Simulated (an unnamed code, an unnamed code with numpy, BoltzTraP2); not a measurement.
# NaLaTe2 (invented, CuAu-ordered zincblende type): band edges, effective masses and transport, part 3 of 3

How do electrons and holes move in NaLaTe2 (invented, CuAu-ordered zincblende type)? Find the band edges, their curvature and the transport coefficients against doping.

unnamed code; DFT PBEsol, scalar-relativistic, plane waves, PAW.

So far, gap on the ground-state mesh (eV): step 2 (a first look on a coarse mesh) 1.76; step 3 (relaxing cell and atoms) 2.13; step 4 (relaxing cell and atoms, k-mesh 6×6×4, smearing width 0.02 eV) 2.13; step 9 (k-mesh 6×6×4, smearing width 0.01 eV, other band count) 2.13. Also hole density-of-states mass at 300 K (m_e): step 10 (transport from the interpolated bands) 2.46.

### 11. BoltzTraP2

BoltzTraP2 reads the same dense bands, as an independent check.

This step: DFT PBEsol, scalar-relativistic, plane waves, PAW; rigid bands, constant relaxation time (BoltzTraP2 26.3.1).

The run is started by

```bash
$ btp2 -vv -n 2 interpolate -m 3 -e -0.11 -E 0.11 boltztrap.boltztrap
$ btp2 -vv -n 2 integrate interpolation.bt2 300:801:250
```

It took 2.4 s on 2 threads of AMD EPYC 9R45, shared host; peak memory 0.93 GiB.

Resolved: 1.6 or more steps of the interpolation mesh to the thermal or Fermi wavevector, and some 400 points in the thermal shell; interpolated between the rows of .condtens and .halltens to the stated doping; y agrees with x. Transport, by row:

```
T (K)  doping (cm^-3, + holes)  mu - E_VBM (eV)  S x (uV/K)  S z (uV/K)  sigma/tau x (1/(Ω m s))  sigma/tau z (1/(Ω m s))  kappa_e/tau x (W/(m K s))  kappa_e/tau z (W/(m K s))  R_H xyz, B along z (cm³/C)  resolved by the mesh
  300                 -1.00e21            2.333         -71       -89.2                  1.18e19                  1.05e19                    7.37e13                    7.22e13                    -0.00695                   yes
  300                 -3.00e20            2.268       -87.7       -97.6                  5.70e18                  4.59e18                    4.34e13                    3.89e13                     -0.0231                   yes
  300                 -1.00e20            2.208      -114.5      -118.5                  2.62e18                  2.05e18                    1.83e13                    1.53e13                     -0.0672                    no
  300                 -3.00e19            2.156      -184.7      -188.9                  9.46e17                  7.31e17                    5.62e12                    4.48e12                      -0.215                   yes
  300                 -1.00e19             2.12      -269.3      -275.8                  3.34e17                  2.54e17                    1.87e12                    1.44e12                      -0.638                   yes
  300                 -1.00e18            2.057      -462.7      -471.1                  3.44e16                  2.57e16                    1.87e11                    1.41e11                       -6.36                   yes
  300                  1.00e18           0.1187       607.6         595                  2.25e16                  1.06e16                    1.28e11                    4.80e10                        7.27                   yes
  300                  1.00e19           0.0583       410.1       397.2                  2.25e17                  1.06e17                    1.28e12                    4.81e11                       0.726                   yes
  300                  3.00e19            0.028       317.4         304                  6.72e17                  3.15e17                    3.88e12                    1.44e12                       0.242                   yes
  300                  1.00e20          -0.0093       220.6         205                  2.21e18                  1.02e18                    1.31e13                    4.74e12                      0.0723                   yes
  300                  3.00e20          -0.0534       143.2       121.7                  6.33e18                  2.80e18                    4.02e13                    1.34e13                      0.0244                    no
  300                  1.00e21          -0.1257        84.8        41.4                  1.89e19                  6.47e18                    1.22e14                    3.30e13                     0.00769                   yes
  550                 -1.00e21            2.289      -108.8      -130.3                  8.34e18                  7.70e18                    7.40e13                    7.16e13                     -0.0107                   yes
  550                 -3.00e20            2.215      -160.4        -179                  3.82e18                  3.26e18                    3.95e13                    3.80e13                     -0.0331                   yes
  550                 -1.00e20            2.151        -222        -238                  1.61e18                  1.33e18                    1.70e13                    1.61e13                     -0.0935                   yes
  550                 -3.00e19            2.088      -309.3      -324.3                  5.44e17                  4.41e17                    5.67e12                    5.30e12                      -0.301                   yes
  550                 -1.00e19            2.034      -398.6      -413.4                  1.89e17                  1.52e17                    1.95e12                    1.81e12                      -0.892                   yes
  550                 -1.00e18            1.924      -594.4      -609.2                  1.92e16                  1.54e16                    1.97e11                    1.83e11                       -8.87                   yes
  550                  1.00e18           0.2668       697.4         661                  1.95e16                  7.74e15                    1.82e11                    4.76e10                        7.85                   yes
  550                  1.00e19           0.1572       499.4       462.8                  1.94e17                  7.70e16                    1.82e12                    4.76e11                       0.785                   yes
  550                  3.00e19           0.1041       405.5       368.5                  5.81e17                  2.29e17                    5.45e12                    1.42e12                       0.262                   yes
  550                  1.00e20           0.0435       304.7       266.3                  1.91e18                  7.40e17                    1.80e13                    4.67e12                      0.0791                   yes
  550                  3.00e20           -0.018       217.5       175.5                  5.53e18                  2.02e18                    5.24e13                    1.34e13                      0.0269                   yes
  550                  1.00e21          -0.1022       133.1        83.8                  1.65e19                  4.94e18                    1.55e14                    3.93e13                      0.0087                   yes
  800                 -1.00e21            2.227      -156.6      -171.4                  5.38e18                  5.02e18                    6.06e13                    4.73e13                     -0.0172                   yes
  800                 -3.00e20            2.135        -233      -249.1                  2.14e18                  1.91e18                    2.51e13                    2.10e13                     -0.0538                   yes
  800                 -1.00e20            2.056      -314.8      -331.1                  8.06e17                  7.04e17                    9.56e12                    8.16e12                      -0.156                   yes
  800                 -3.00e19            1.971        -413      -429.4                  2.54e17                  2.20e17                    3.03e12                    2.60e12                      -0.514                   yes
  800                 -1.00e19            1.895        -506      -522.4                  8.61e16                  7.45e16                    1.02e12                    8.82e11                       -1.54                   yes
  800                 -1.00e18            1.736      -703.5        -720                  8.67e15                  7.49e15                    1.02e11                    8.89e10                       -15.3                   yes
  800                  1.00e18           0.4384       749.8       709.3                  1.60e16                  5.33e15                    1.78e11                    4.93e10                        9.21                   yes
  800                  1.00e19           0.2793       551.5       511.1                  1.59e17                  5.31e16                    1.78e12                    4.95e11                       0.922                   yes
  800                  3.00e19           0.2029       457.3       416.7                  4.76e17                  1.58e17                    5.33e12                    1.48e12                       0.308                   yes
  800                  1.00e20           0.1177       354.8         314                  1.57e18                  5.14e17                    1.76e13                    4.91e12                      0.0932                   yes
  800                  3.00e20           0.0358       263.7       222.5                  4.56e18                  1.43e18                    5.12e13                    1.45e13                      0.0318                   yes
  800                  1.00e21          -0.0659       169.9       129.9                  1.37e19                  3.77e18                    1.55e14                    4.62e13                      0.0103                   yes
```

Where its mesh resolves the carriers it lies within 3 µV/K of the own sums, in the mean over directions.

### 12. Outcome

```yaml
gap: 2.130 eV, indirect
valence_band_maximum: Z
conduction_band_minimum: Γ
electron_masses_m: 0.635, 0.635, 0.887
hole_masses_along_100_from_the_top_branch_down_m: 2.24, 0.565
hole_masses_along_001_from_the_top_branch_down_m: 2.05, 2.05
seebeck_coefficient_at_300_k_n_type_1e19_cm_minus3_x_y_z: -268, -268, -273 µV/K
seebeck_coefficient_at_300_k_p_type_1e19_cm_minus3_x_y_z: 413, 413, 395 µV/K
```

In words: NaLaTe2 (invented, CuAu-ordered zincblende type) has an indirect gap of 2.13 eV at this level, from Z to Γ, with conductivity masses of 0.70 mₑ (from the curvature) for electrons and 1.5 mₑ (thermal average) for holes. The thermal electron mass at 300 K is 0.92 mₑ, far from the curvature value, so the band is not a simple parabola over kT or further valleys take part. A second conduction valley lies only 0.177 eV higher and fills at high doping or temperature. The valence top is 2-fold degenerate, so holes have several branches whose masses depend on direction. At 1e20 cm⁻³ and 300 K the power factor over τ is larger for holes, by a factor of 2.6; equal relaxation times are assumed, which favours heavy bands. BoltzTraP2 and the finer own interpolation differ by 1 µV/K in the median over 10 shared points, 3 at most. Between 1e17 and 1e18 cm⁻³ the Seebeck coefficient of holes falls by 198 µV/K, the (k/e) ln 10 = 198 µV/K a decade of a non-degenerate gas. Semilocal functionals usually give gaps that are too small, and light masses that are too light along with them. Spin–orbit coupling is left out, which can shift and split bands of the heavier elements. The structure was built on a prototype and is not known to exist; its stability against other structures was not tested.

[Launcher and loader lines and one remark on files are left out of these logs.]

[Logs are printed without paths, hosts, clocks, repeated set-up lines and the standing remarks that a program may print on its own settings, such as how far it seeks lower states.]

[Hosts, paths, dates, database ids (printed as entryN), source tags and the programs' standing remarks are cut or masked in the printed files.]
